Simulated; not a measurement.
# Stack of Ta2C(OH)2 MXene under blue phosphorene, shifted by two thirds of the diagonal in a perpendicular field

Aim: how the stack of Ta2C(OH)2 MXene under blue phosphorene, shifted by two thirds of the diagonal screens a field along its normal, and what the field does to its bands. A positive field points along +c.

Calculated with an electronic-structure code; plane-wave DFT, PBE-D3(BJ), built-in PAW, in the first sound run; inputs show where later runs differ.

This is a report of a sequence of runs, with most program output left out.

### 1. The structure

The cell holds 9 atoms: 2 H, 2 O, 2 Ta, 1 C and 2 P. Its edges and angles: a = 3.253 Å, b = 3.253 Å, c = 52.600 Å, α = 90.0°, β = 90.0°, γ = 120.0°. Regions: layer 1: Ta2C(OH)2 MXene, 7 atoms (2 H, 2 O, 2 Ta and 1 C); layer 2: blue phosphorene, 2 atoms (2 P). Vacuum lies along c.

### 2. Relaxing the slab

The starting cell is a guess, so the in-plane lattice and the atoms are relaxed first, with the slab cut off from its images along the normal.

input.yaml

```yaml
crystal:
  lattice:
    - [3.25304, 0.0, 0.0]
    - [-1.62652, 2.8172152795, 0.0]
    - [0.0, 0.0, 52.599675611]
  atoms:
    - { symbol: H, position: [0.3333333333, 0.6666666667, 0.3973408535] }
    - { symbol: O, position: [0.3333333333, 0.6666666667, 0.4159721471] }
    - { symbol: Ta, position: [0.6666666667, 0.3333333333, 0.437871761] }
    - { symbol: C, position: [0.0, 0.0, 0.4620720094] }
    - { symbol: Ta, position: [0.3333333333, 0.6666666667, 0.4862722579] }
    - { symbol: O, position: [0.6666666667, 0.3333333333, 0.5081718718] }
    - { symbol: H, position: [0.6666666667, 0.3333333333, 0.5268031654] }
    - { symbol: P, position: [0.3333333333, 0.6666666667, 0.5790848567] }
    - { symbol: P, position: [0.0, 0.0, 0.6026591465] }
  periodic: [true, true, false]
kpoints:
  mp_grid: { grid: [12, 12, 1] }
hamiltonian:
  xc: pbe
  dispersion: d3bj
scf:
  occupations: { method: fermi_dirac, width: 0.05 }
  convergence: { dr2_threshold: 1.0e-09 }
relax:
  f_tol: 0.004
  max_steps: 90
  cell: {}
output:
  write_potential: true
  write_density: true
  volumetric_format: npy
```

Started as:

```console
$ dft run input.yaml --threads 4 --pin off --max-ram 6144MiB --backend cpu --events-out ev --progress --plain --runs-dir out
```

The job ended after 1.7 min (4 threads of Arm Neoverse V2, shared host; peak memory 0.97 GiB).

Relaxation path:

| step | energy less that of the first step (eV) | largest force component (eV/Å) | volume (Å³) |
| --- | --- | --- | --- |
| 1 | 0.0000 | 6.0008 | 482.05 |
| 2 | -1.2067 | 0.8728 | 477.42 |
| 3 | -1.3017 | 0.2738 | 469.37 |
| 4 | -1.3574 | 0.2121 | 465.66 |
| 5 | -1.3794 | 0.2577 | 466.48 |
| 6 | -1.3799 | 0.0444 | 467.52 |
| 7 | -1.3801 | 0.0114 | 467.65 |
| 8 | -1.3801 | 0.0075 | 467.67 |
| 9 | -1.3801 | 0.0003 | 467.67 |
| 10* | -1.3734 | 0.0014 | 467.67 |
| 11 | -1.3737 | 0.0032 | 467.30 |
| 12* | -1.3735 | 0.0032 | 467.30 |

Relaxation steps marked * repeat the geometry before them on a plane-wave basis chosen anew for their cell, so energy and pressure can jump there.

The run keeps the 6 symmetry operations that it works with, so distortions that break them were not tested.

```csv
cell as run,before,after,change
a (Å),3.253,3.203,-1.5 %
b (Å),3.253,3.203,-1.5 %
```

The atoms that moved most (Å, along periodic axes as changes of fractional coordinates times the final cell, across vacuum about the mean position):

```csv
atom,dx,dy,dz,length
P9,0.000,0.000,-0.605,0.605
P8,0.000,0.000,-0.605,0.605
Ta3,0.000,0.000,0.356,0.356
C4,0.000,0.000,0.184,0.184
H7,0.000,0.000,0.184,0.184
O6,0.000,0.000,0.175,0.175
H1,0.000,0.000,0.144,0.144
O2,0.000,0.000,0.142,0.142
```

This step gave:

- energy at zero smearing: -22797.6585 eV

The lattice constant a goes from 3.253 to 3.203 Å.

### 3. Atoms held, field 0

A sawtooth potential applies the field, turning back in the middle of the vacuum. With the dipole correction the typed value is the field outside the slab. The induced dipole is small, so the SCF threshold is tight.

The cell differs from the one that the last finished run ended in (c 52.600 → 28.051 Å).

input.yaml

```yaml
crystal:
  lattice:
    - [3.2028856952, 0.0, 0.0]
    - [-1.6014428476, 2.7737803774, 0.0]
    - [0.0, 0.0, 28.0506605]
  atoms:
    - { symbol: H, position: [0.3333333333, 0.6666666667, 0.3208480599] }
    - { symbol: O, position: [0.3333333333, 0.6666666667, 0.3557164043] }
    - { symbol: Ta, position: [0.6666666667, 0.3333333333, 0.4044233089] }
    - { symbol: C, position: [0.0, 0.0, 0.4436692078] }
    - { symbol: Ta, position: [0.3333333333, 0.6666666667, 0.4834622817] }
    - { symbol: O, position: [0.6666666667, 0.3333333333, 0.5297787556] }
    - { symbol: H, position: [0.6666666667, 0.3333333333, 0.5650358365] }
    - { symbol: P, position: [0.3333333333, 0.6666666667, 0.6349510631] }
    - { symbol: P, position: [0.0, 0.0, 0.6791519401] }
kpoints:
  mp_grid: { grid: [18, 18, 1] }
  band_path:
    path: [[0, 0, 0], [0.5, 0, 0], [0.33333333, 0.33333333, 0], [0, 0, 0]]
    npoints: 16
hamiltonian:
  xc: pbe
  dispersion: d3bj
scf:
  occupations: { method: fermi_dirac, width: 0.02585 }
  convergence: { dr2_threshold: 1.0e-10 }
efield:
  axis: 3
  dipole_correction: true
  ramp_position: 0.97
  ramp_width: 0.06
  amplitude: 0
output:
  dos: { projected: true, e_range: [-6, 5] }
  bader: true
  write_potential: true
  write_density: true
  volumetric_format: npy
  elf: true
```

Wall time 46 s (4 threads); peak memory 0.75 GiB.

This step gave:

```
energy at zero smearing        : -22797.6572 eV
work function, upper face      : 4.223 eV
work function, lower face      : 2.512 eV
dipole along the normal        : -0.08401 e·Å
step between the vacuum levels : 1.711 eV
```

Running mean over a fixed 2.8 Å (it still follows the layers) of the planar mean; the ramp of the sawtooth is left out. Table of electron's electrostatic potential energy less the Fermi level by z:

```
z (Å)  electron's electrostatic potential energy less the Fermi level (eV)
    4                                                                 2.51
    5                                                                 2.48
    6                                                                 2.39
    7                                                                 2.05
    8                                                                0.907
    9                                                                -1.82
   10                                                                -7.04
   11                                                                -11.7
   12                                                                -14.1
   13                                                                -13.8
   14                                                                -11.4
   15                                                                -6.17
   16                                                                -2.19
   17                                                                -5.11
   18                                                                -9.72
   19                                                                -8.82
   20                                                                -2.84
   21                                                                 2.97
   22                                                                 4.15
   23                                                                 4.22
   24                                                                 4.22
```

The density of states has structure finer than the step of the table below, so its rows give means over 0.2 eV, whole bins alone (the curve runs from -6 to 1.91 eV). Peaks (eV: height): -5.89: 7.30, -5.75: 7.36, -5.70: 9.07, -5.61: 8.83, -4.87: 11.3, -2.31: 6.83, 1.69: 12.2.

The density of states by energy, zero at the Fermi level; means over each step:

energy (eV), density of states (states/eV a cell) and a bar:
```
     -5.8        6.4 ##########################
     -5.6        6.2 #########################
     -5.4        3.2 ############
     -5.2        4.6 ##################
     -5.0        4.9 ####################
     -4.8        6.2 #########################
     -4.6        3.1 ############
     -4.4        1.9 ######
     -4.2        1.5 ####
     -4.0        0.7 #
     -3.8        0.9 ##
     -3.6        1.6 #####
     -3.4        2.3 ########
     -3.2        2.0 ######
     -3.0        2.0 #######
     -2.8        2.2 #######
     -2.6        3.2 ############
     -2.4        3.4 #############
     -2.2        2.6 #########
     -2.0        1.6 #####
     -1.8        0.8 #
     -1.6        0.5 
     -1.4        0.6 #
     -1.2        1.6 #####
     -1.0        1.2 ###
     -0.8        0.9 ##
     -0.6        1.3 ####
     -0.4        1.6 #####
     -0.2        2.0 #######
      0.0        2.4 ########
      0.2        2.5 #########
      0.4        2.9 ###########
      0.6        3.2 ############
      0.8        2.8 ##########
      1.0        2.6 #########
      1.2        2.6 #########
      1.4        4.9 ###################
      1.6        6.9 ############################
      1.8        7.3 ##############################
```

Projected DOS per atom over height of the atomic layer and energy from the Fermi level. Layers: H O Ta C Ta O H P P from below.

Ten even steps from '0' (0.00 states/eV) to '9' (2.52 states/eV), each cell a mean:
```
009090011
004040011
002010011
002010022
002010011
002010011
002020000
001010000
002020000
000000000
001010000
001010023
001010034
001010022
000010023
000000011
000000011
000100022
012721022
012621011
012422021
032623021
```
Columns: height of the atomic layer (Å) from 9 to 19.1 (not evenly spaced); rows upwards: energy from the Fermi level (eV) from -5.96 to 1.87.

The electronic bands at the labelled points (eV, zero at the Fermi level):

| point | band 24 | band 25 | band 26 | band 27 | band 28 | band 29 | band 30 | band 31 |
| --- | --- | --- | --- | --- | --- | --- | --- | --- |
| Γ | -1.82 | -1.82 | -1.53 | -1.53 | -0.64 | -0.23 | 1.01 | 1.84 |
| halfway | -3.28 | -2.87 | -2.33 | -0.11 | -0.04 | 0.30 | 0.81 | 1.56 |
| M | -4.14 | -3.90 | -3.61 | 0.03 | 1.11 | 1.63 | 1.79 | 2.33 |
| halfway | -4.64 | -3.50 | -2.55 | 0.48 | 0.67 | 1.11 | 2.00 | 2.32 |
| K | -3.95 | -3.77 | -0.62 | -0.50 | -0.48 | -0.06 | 2.08 | 2.33 |
| halfway | -4.69 | -2.33 | -2.01 | -1.37 | 0.84 | 1.27 | 1.48 | 1.77 |
| Γ | -1.82 | -1.82 | -1.53 | -1.53 | -0.64 | -0.23 | 1.01 | 1.84 |

Valence density in the ca plane at fractional y = 0.667, with atoms of H and O and Ta and P within 0.2 Å of it. It is the smooth field of the valence electrons, not physical close to the nuclei.

Ten steps, logarithmic in the rise over the least value, from '0' (0.0 e/Å³) to '9' (5.8 e/Å³), each cell a mean:
```
00000012234555544333443211122344443210000000
00000011234555554333443211122344443210000000
00001123434444445554332111234444433210000000
00012457753333457886321112345555432100000000
00024689974333469998521112454345321000000000
00025789974333479998521112454345321000000000
00013467764333457886421112355555432100000000
00001234443444445654332111234454432110000000
```
Columns run along c (16.0 Å, from fractional 0.26 to 0.83 of the cell), rows up along a (3.2 Å). Atoms in or near the plane, at fractional coordinates: H at (0.32, 0.33), O at (0.36, 0.33), Ta at (0.48, 0.33), P at (0.63, 0.33).

ELF in the ca plane at fractional y = 0.667, with atoms of H and O and Ta and P within 0.2 Å of it. It is the smooth field of the valence electrons, not physical close to the nuclei.

Ten even steps from '0' (0.00) to '9' (0.96), each cell a mean:
```
00000123221000001102322565311464200122356677
00000123221000000002322565312465210012345678
00000122211001124421223542221243101366677666
00000122210025667872123324664111003898677642
00001122210149986684123237447410016995025420
00001122210159996574123237337410016994015420
00000122210026777873123325675210004897467532
00000122211001235631123442331132101477777665
```
Columns run along c (16.0 Å, from fractional 0.14 to 0.71 of the cell), rows up along a (3.2 Å). Atoms in or near the plane, at fractional coordinates: H at (0.32, 0.33), O at (0.36, 0.33), Ta at (0.48, 0.33), P at (0.63, 0.33).

Electrostatic potential energy in the ca plane at fractional y = 0.667, with atoms of H and O and Ta and P within 0.2 Å of it. With pseudopotentials it is smooth inside the atoms' cores, unlike the true potential.

Ten even steps from '0' (-55 eV) to '9' (7 eV), each cell a mean:
```
99999999987667888889999999999988788999999999
99999999987667889889999999999988788999999999
99999999987778887778899999998888889999999999
99999886688889874235899999974357899999999999
99986341258999851003689999840006899999999999
99985231158999850002689999840005899999999999
99998875588899863125799999963247899999999999
99999999988788887667899999988788889999999999
```
Columns run along c (16.0 Å, from fractional 0.26 to 0.83 of the cell; values clipped at the 3rd and 97th percentile), rows up along a (3.2 Å). Atoms in or near the plane, at fractional coordinates: H at (0.32, 0.33), O at (0.36, 0.33), Ta at (0.48, 0.33), P at (0.63, 0.33).

The work function of the upper face is 4.22 eV.

### 4. Atoms held, field 0.1 V/Å

Changes to input.yaml since step 3:

```diff
@@ -31,6 +31,4 @@
   ramp_width: 0.06
-  amplitude: 0
+  amplitude: 0.1
 output:
-  dos: { projected: true, e_range: [-6, 5] }
-  bader: true
   write_potential: true
@@ -38,2 +36 @@
   volumetric_format: npy
-  elf: true
```

It took 21 s on 4 threads; peak memory 0.74 GiB; 80 s of CPU time.

The dipole is -0.0147 e·Å, 0.0693 e·Å from its value without field.

### 5. Atoms held, field -0.1 V/Å

Changes to input.yaml since step 4:

```diff
@@ -31,3 +31,3 @@
   ramp_width: 0.06
-  amplitude: 0.1
+  amplitude: -0.1
 output:
```

The job ended after 20 s (4 threads; peak memory 0.74 GiB; 78 s of CPU time).

The dipole is -0.153 e·Å, -0.0687 e·Å from its value without field.

### 6. Atoms held, field 0.2 V/Å

Changes to input.yaml since step 5:

```diff
@@ -31,3 +31,3 @@
   ramp_width: 0.06
-  amplitude: -0.1
+  amplitude: 0.2
 output:
```

Wall time 21 s (4 threads); peak memory 0.74 GiB; 80 s of CPU time.

The dipole is 0.0553 e·Å, 0.139 e·Å from its value without field.

### 7. Atoms held, field -0.2 V/Å

Changes to input.yaml since step 6:

```diff
@@ -31,3 +31,3 @@
   ramp_width: 0.06
-  amplitude: 0.2
+  amplitude: -0.2
 output:
```

The job ended after 20 s (4 threads; peak memory 0.74 GiB; 79 s of CPU time).

The dipole is -0.221 e·Å, -0.137 e·Å from its value without field.

### 8. Atoms held, field 0.35 V/Å

Changes to input.yaml since step 7:

```diff
@@ -31,4 +31,6 @@
   ramp_width: 0.06
-  amplitude: -0.2
+  amplitude: 0.35
 output:
+  dos: { projected: true, e_range: [-6, 5] }
+  bader: true
   write_potential: true
@@ -36 +38,2 @@
   volumetric_format: npy
+  elf: true
```

It took 54 s on 4 threads; peak memory 0.74 GiB; 3.5 min of CPU time.

The dipole is 0.162 e·Å, 0.246 e·Å from its value without field.

### 9. Response, atoms held

This step: plane-wave DFT, PBE-D3(BJ), built-in PAW; response to a field along the normal, atoms held.

The dipoles give the slope, and the difference of two potentials shows where the field is screened.

Numbers from this step:

```
equivalent conductor thickness p/(ε₀AE) : 14.05 Å
distance between the outer atoms        : 10.05 Å
```

Table of dipole of the cell by applied field:

```csv
applied field (V/Å),dipole of the cell (e·Å)
-0.200,-0.221
-0.100,-0.153
0.000,-0.0840
0.100,-0.0147
0.200,0.0553
0.350,0.162
```

Local field over the applied field, running mean. From the potentials at -0.1 and 0.1 V/Å; running mean over 2.5 Å. Table of local field over applied field by z:

```csv
z (Å),local field over applied field
4.5,0.943
5.0,0.901
5.5,0.833
6.0,0.732
6.5,0.592
7.0,0.419
7.5,0.231
8.0,0.0658
8.5,-0.0538
9.0,-0.124
9.5,-0.146
10.0,-0.132
10.5,-0.0998
11.0,-0.0698
11.5,-0.0426
12.0,-0.0206
12.5,-0.00308
13.0,0.00227
13.5,0.00258
14.0,0.00164
14.5,0.00216
15.0,0.00303
15.5,0.00235
16.0,1.2e-4
16.5,-0.00358
17.0,-0.00950
17.5,-0.00828
18.0,0.00773
18.5,0.0383
19.0,0.111
19.5,0.245
20.0,0.412
20.5,0.584
21.0,0.750
21.5,0.879
22.0,0.949
22.5,0.981
23.0,0.993
23.5,0.998
```

Electrons, planar mean, per unit field. The induced electron density by z:

z (Å), induced electron density (e/Å³ per V/Å) and a bar from the least value:
```
      4.5    0.00028 ##################
      5.0    0.00047 ###################
      5.5    0.00078 #####################
      6.0    0.00124 #######################
      6.5    0.00182 ##########################
      7.0    0.00235 #############################
      7.5    0.00259 ##############################
      8.0    0.00233 #############################
      8.5    0.00120 #######################
      9.0   -0.00061 ##############
      9.5   -0.00004 #################
     10.0   -0.00092 ############
     10.5    0.00038 ###################
     11.0   -0.00071 #############
     11.5   -0.00063 ##############
     12.0   -0.00008 #################
     12.5   -0.00002 #################
     13.0    0.00017 ##################
     13.5   -0.00009 #################
     14.0   -0.00003 #################
     14.5    0.00000 #################
     15.0   -0.00002 #################
     15.5    0.00004 #################
     16.0    0.00002 #################
     16.5    0.00003 #################
     17.0    0.00008 #################
     17.5    0.00009 #################
     18.0    0.00014 ##################
     18.5   -0.00087 #############
     19.0   -0.00060 ##############
     19.5   -0.00110 ###########
     20.0   -0.00336 
     20.5   -0.00293 ##
     21.0   -0.00152 #########
     21.5   -0.00064 ##############
     22.0   -0.00025 ################
     22.5   -0.00009 #################
     23.0   -0.00003 #################
     23.5   -0.00001 #################
```

By hand: between -0.1 and 0.1 V/Å the dipole changes by 0.1380 e·Å, a slope of 0.6898 e·Å²/V. A perfect conductor of thickness t has p = ε₀AEt, so t = 180.95 × 0.6898 / 8.884 = 14.05 Å (e/ε₀ = 180.95 V·Å, A in Å²).

The induced dipole is that of a conductor 14.05 Å thick.

### 10. With spin-orbit coupling, k-mesh 12×12×1

This step: plane-wave DFT, PBE, fully relativistic PAW with spin-orbit coupling.

Heavy atoms split their bands by spin-orbit coupling, so this run uses fully relativistic files and two-component states.

Changes to input.yaml since step 8:

```diff
@@ -16,3 +16,3 @@
 kpoints:
-  mp_grid: { grid: [18, 18, 1] }
+  mp_grid: { grid: [12, 12, 1] }
   band_path:
@@ -22,6 +22,9 @@
   xc: pbe
-  dispersion: d3bj
+  pseudopotentials: { kind: paw_fr }
+magnetization:
+  noncollinear: true
+  spin_orbit: true
 scf:
   occupations: { method: fermi_dirac, width: 0.02585 }
-  convergence: { dr2_threshold: 1.0e-10 }
+  convergence: { dr2_threshold: 1.0e-09 }
 efield:
@@ -31,6 +34,4 @@
   ramp_width: 0.06
-  amplitude: 0.35
+  amplitude: 0
 output:
-  dos: { projected: true, e_range: [-6, 5] }
-  bader: true
   write_potential: true
@@ -38,2 +39 @@
   volumetric_format: npy
-  elf: true
```

Run time: 99 s. Hardware: 4 threads; peak memory 2 GiB; 6.5 min of CPU time.

Numbers from this step:

| Property | Result |
| --- | --- |
| energy at zero smearing | -22840.7548 eV |
| work function, upper face | 4.241 eV |
| work function, lower face | 2.504 eV |
| dipole along the normal | -0.08526 e·Å |
| step between the vacuum levels | 1.737 eV |

Electronic bands along the path, in eV, zero at the Fermi level:

```csv
point,band 51,band 52,band 53,band 54,band 55,band 56,band 57,band 58
Γ,-1.60,-1.60,-1.55,-1.55,-0.60,-0.60,-0.25,-0.25
halfway,-2.31,-2.31,-0.26,-0.19,0.02,0.03,0.32,0.33
M,-3.59,-3.59,0.05,0.05,1.12,1.12,1.55,1.55
halfway,-2.56,-2.54,0.46,0.48,0.62,0.70,1.08,1.12
K,-0.68,-0.59,-0.56,-0.52,-0.50,-0.39,-0.08,-0.02
halfway,-2.02,-2.00,-1.39,-1.38,0.76,0.87,1.20,1.31
Γ,-1.60,-1.60,-1.55,-1.55,-0.60,-0.60,-0.25,-0.25
```

The work function of the upper face is 4.24 eV.

(Part 1 of 2 ends here.)

[Logs are printed without paths, hosts, clocks, repeated set-up lines and the standing remarks that a program may print on its own settings, such as how far it seeks lower states.]

[Hosts, paths, dates, database ids (printed as entryN), source tags and the programs' standing remarks are cut or masked in the printed files.]

[Maps of the electrostatic potential energy from the program leave out the sawtooth potential of an applied field or a dipole correction, so their vacuum need not be flat; planar profiles and work functions include it.]

[The density of states shown here was stored with 400 of the rows of the run's finer table, so its peaks can read low, often by over a quarter, or be missed, and its means over a window can be off by a tenth or more.]
